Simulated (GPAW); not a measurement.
Records of electronic-structure calculations.

## Screening of a field by 1T-IrSTe monolayer

The cell holds 3 atoms: 1 Te, 1 Ir and 1 S. Cell: a = 3.685 Å, b = 3.685 Å, c = 18.693 Å, α = 90.0°, β = 90.0°, γ = 120.0°. Vacuum lies along c.

| Property | Result |
| --- | --- |
| method | GPAW, PAW setups; slab in vacuum (and 2 further levels or steps) |
| program | GPAW 26.7.0 |
| settings of one run | mode pw, cutoff 400 eV, PBE, k mesh (9, 9), fermi-dirac smearing, smearing width 0.05 eV, nbands 160, dipole on, probe 5.8 Å, vac 8 Å |
| cost | 10 runs, 10 min in all on 1 thread of AMD EPYC 9B14 (Zen 4), shared host (the runs of this entry) |
| notes | The relaxation of atoms and cell ran in a fully periodic cell without the dipole layer, so the atoms of this polar layer felt a small spurious field. The cell holds an odd number of electrons, so without spin polarisation it must come out metallic and without a moment, whatever its true state. The layer’s cell and atoms come from the relaxation; spin-orbit coupling and temperature are left out. |
| work function, upper and lower face | 5.357 and 4.571 eV |
| dipole along the normal | -0.0513 e Å |
| induced dipole per field | 0.326 e Å per V/Å |
| out-of-plane polarisability per area, α/(ε0 A) | 5.02 Å |

The field induces 0.326 e Å per V/Å, a polarisable thickness α/(ε0 A) of 5.02 Å beside 2.69 Å between the outermost nuclei. A perfect conductor would give the distance between its two image planes; a dielectric of thickness t gives t(1 - 1/ε). The two faces differ by 0.79 eV, the step that the slab's dipole makes (e p/(ε0 A) gives 0.79 eV), so the dipole layer is needed.

[Hosts, paths, dates, database ids (printed as entryN), source tags and the programs' standing remarks are cut or masked in the printed files.]
